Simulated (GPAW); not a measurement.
# MgBr2 (1T monolayer): G0W0 with GPAW, start to end, part 2 of 2

Aim: the G0W0 gap of MgBr2 (1T monolayer) on PBE, step by step.

GPAW 26.7.0; PBE and many-body steps on it, plane waves. Known limits of the many-body steps: not at the basis limit; no spin-orbit coupling.

So far. Step 4 (Bands along the symmetry lines): The gap is 4.767 eV, as in the run before at this level. Step 5 (Empty states on the mesh, 9×9×1 mesh, 307 bands): On this mesh the gap is 4.767 eV.

## Step 6: Screening and self-energy, 9×9×1 mesh, 138 bands, screening to 48 eV

G0W0 replaces the xc potential by the self-energy, built once from these orbitals. Only a window of levels is corrected, while the sums run over the empty bands that the input names.

This step: G0W0 on PBE, plane waves, PAW.

Input file run.py:

```python
import json
import numpy as np
from gpaw.mpi import world
from gpaw.response.g0w0 import G0W0

gw = G0W0('full.gpw',
    filename='gw',
    kpts=[0],
    bands=(10, 14),
    ecut=48,
    nbands=138,
    truncation='2D',
    integrate_gamma='sphere',
    q0_correction=True,
    frequencies={'type': 'nonlinear', 'domega0': 0.15, 'omega2': 15.0},
    eta=0.1,
    nblocksmax=True)
gw.calculate()
res = {mode: {k: v for k, v in r.items() if k != 'sigma_eskwn'}
       for mode, r in gw.all_results.items()}

if world.rank == 0:
    with open('result.json', 'w') as f:
        json.dump(res, f, default=lambda x: x.tolist())
```

Run with:

```sh
> mpirun -n 4 gpaw python run.py
```

Numbers of over 12 decimals in the logs are rounded to 6 here.

What it wrote:

```text
Using integrator: PointIntegrator
NonLinearFrequencyDescriptor(from 0.000 to 124.434 eV, 188 points)
Nonperiodic BCs:  [False False  True]
Using integrator: PointIntegrator
NonLinearFrequencyDescriptor(from 0.000 to 124.434 eV, 188 points)
Nonperiodic BCs:  [False False  True]
Applying analytical 2D correction to W:
    Evaluating Gamma point contribution to W on a 15x15x1 grid
  ___  _ _ _
 |   || | | |
 | | || | | |
 |__ ||_____|
 |___|

BZ k-points: Symmetries present (total): 12

  [... matrices ...]
81 k-points: 9 x 9 x 1 Monkhorst-Pack grid
12 k-points in the irreducible part of the Brillouin zone
       k-points in crystal coordinates                weights
   0:     0.00000000    0.00000000    0.00000000          1/81
   1:     0.11111111    0.00000000    0.00000000          6/81
   2:     0.22222222   -0.11111111    0.00000000          6/81
   3:     0.22222222    0.00000000    0.00000000          6/81
   4:     0.33333333   -0.11111111    0.00000000         12/81
   5:     0.33333333    0.00000000    0.00000000          6/81
   6:     0.33333333    0.33333333    0.00000000          2/81
   7:     0.44444444   -0.22222222    0.00000000          6/81
   8:     0.44444444   -0.11111111    0.00000000         12/81
   9:     0.44444444    0.00000000    0.00000000          6/81
          ...
  11:     0.44444444    0.44444444    0.00000000          6/81

Distributing spins, k-points and bands (1 x 1 x 4) over 1 process
Number of blocks: 4

Quasi particle states:
k-points (IBZ indices): [0]
Band range: (10, 14)
  [... matrices ...]
Computational parameters:
Plane wave cut-off: 48 eV
Number of bands: 138
Coulomb cutoff: 2D
Broadening: 0.1 eV

fxc modes: GW
Kernel: RPA
Using full-frequency real axis integration
Summing all q:

Calculating screened Coulomb potential
2D Coulomb truncation
NonLinearFrequencyDescriptor(from 0.000 to 124.434 eV, 188 points)
Removing empty qpoint cache files...

Calculating chi0 body with:
    Ground state adapter containing:
    Number of spins: 1
    Number of kpoints: 81
    Number of irreducible kpoints: 12
    Number of completely occupied states: 12
    Number of partially occupied states: 12
    Occupied states memory: 5.126953125 M / cpu

    Linear response parametrization:
    q_c: [0.0, 0.0, 0.0]
    Number of frequency points: 188
    Planewave cutoff: 48.0
    Number of bands: 138
    Number of planewaves: 135
    Broadening (eta): 0.1
    comm.size: 4
    kncomm.size: 1
    blockcomm.size: 4

    Memory estimate of potentially large arrays:
        chi0_wGG: 13.070297 M / cpu
Integrating chi0 body.

Symmetries of q_c:
    Direct symmetries (Uq -> q): 12
    Indirect symmetries (TUq -> q): 0
In total 12 allowed symmetries.

  [... matrices ...]
12 groups of equivalent kpoints. 85.185185% reduction.

Integral kind: spectral function
Integrating chi0 head and wings.

Symmetries of q_c:
    Direct symmetries (Uq -> q): 12
    Indirect symmetries (TUq -> q): 0
In total 12 allowed symmetries.

  [... matrices ...]
12 groups of equivalent kpoints. 85.185185% reduction.

Integral kind: spectral function wings

Calculating chi0 body with:
    Ground state adapter containing:
    Number of spins: 1
    Number of kpoints: 81
    Number of irreducible kpoints: 12
    Number of completely occupied states: 12
    Number of partially occupied states: 12
    Occupied states memory: 5.126953125 M / cpu

[... the further q-points ...]

Results:
f:      Occupation numbers
eps:     KS-eigenvalues [eV]
vxc:     KS vxc [eV]
exx:     Exact exchange [eV]
sigma:   Self-energies [eV]
dsigma:  Self-energy derivatives
Z:       Renormalization factors
qp:      QP-energies [eV]

k-point 0 (0): (0.000, 0.000, 0.000)                GW
band       f     eps     vxc     exx   sigma  dsigma       Z      qp
                                                                   GW
  10   1.000  -3.742 -16.371 -19.913   1.823  -0.221   0.819  -5.149
  11   1.000  -3.742 -16.371 -19.913   1.823  -0.221   0.819  -5.149
  12   0.000   1.024 -10.289  -6.401  -2.426  -0.165   0.859   2.280
  13   0.000   2.289  -9.357  -5.281  -2.653  -0.176   0.850   3.499
```

Elapsed: 2.2 min, on 4 MPI ranks of Arm Neoverse V1, shared host; peak memory 2 GiB; 8.7 min of CPU time.

This step gave:

```
G0W0 gap on the points computed              : 7.430 eV
least direct G0W0 gap on the computed points : 7.430 eV
Z at the valence top                         : 0.8188
Z at the conduction bottom                   : 0.8587
starting gap on the mesh                     : 4.767 eV
k of the valence top                         : 0, 0, 0
k of the conduction bottom                   : 0, 0, 0
```

The gap on the mesh goes from 4.77 eV to 7.43 eV, a correction of +2.66 eV.

Limits: finite bands, cutoff and mesh; no spin-orbit coupling. v1 is the top filled band, c1 the lowest empty one. Levels before and after the correction, in eV, zero at the valence-band top of each column:

|  | conduction bottom | valence top |
| --- | --- | --- |
| Kohn-Sham | 4.77 | 0.00 |
| G0W0 | 7.43 | 0.00 |

|  | level | energy (eV) |
| --- | --- | --- |
| Kohn-Sham | Γ v2-v1 | 0.000 |
| Kohn-Sham | Γ c1 | 4.767 |
| Kohn-Sham | Γ c2 | 6.031 |
| G0W0 | Γ v2-v1 | 0.000 |
| G0W0 | Γ c1 | 7.430 |
| G0W0 | Γ c2 | 8.648 |

## Step 7: Where the time went

Times are wall times on 4 MPI ranks of Arm Neoverse V1, shared host, good to a factor of about two.

| step | time | share | memory (GiB) |
| --- | --- | --- | --- |
| relaxation | 59 s | 16 % | 1.1 |
| ground state | 7.8 s | 2 % | 0.74 |
| bands along the symmetry lines | 11 s | 3 % | 0.8 |
| empty states on the mesh | 2.8 min | 44 % | 5.8 |
| screening and self-energy | 2.2 min | 35 % | 2 |

## Step 8: Outcome

| Item | Value |
| --- | --- |
| PBE gap | 4.77 eV, direct |
| G0W0 gap on the mesh | 7.43 eV |
| GW settings | 9×9×1 mesh, 138 bands, screening to 48 eV, full frequency, Hilbert transform |
| known limits | not at the basis limit; no spin-orbit coupling |

What this shows: G0W0 moves the gap on the mesh from 4.77 eV to 7.43 eV (+2.66 eV), with Z of 0.82 and 0.86 at the edges. Only 1 of the mesh's irreducible points was corrected, so a valley elsewhere could overtake. Bands and cutoff are finite, so the gap is not at the basis limit. The miss can reach some tenths of an eV and take either sign; the mesh is an error of its own. These stock PAW sets were not made for GW; the filled d or f shell of Br lies in the frozen core, which bears on start and correction. In the G0W0 run levels were corrected at 1 k point alone, so a gap called «on the mesh» is the least over those, and an edge elsewhere would be missed. The many-body steps are scalar-relativistic: spin-orbit coupling is not in them.

[Paths, hosts, dates, memory and timing lines, banners, echoed tables and standing remarks are left out of the program output.]

[Logs are printed without paths, hosts, clocks, repeated set-up lines and the standing remarks that a program may print on its own settings, such as how far it seeks lower states.]

[Runs of the session that timed out or met a known fault of the program may be left out.]

[Hosts, paths, dates, database ids (printed as entryN), source tags and the programs' standing remarks are cut or masked in the printed files.]
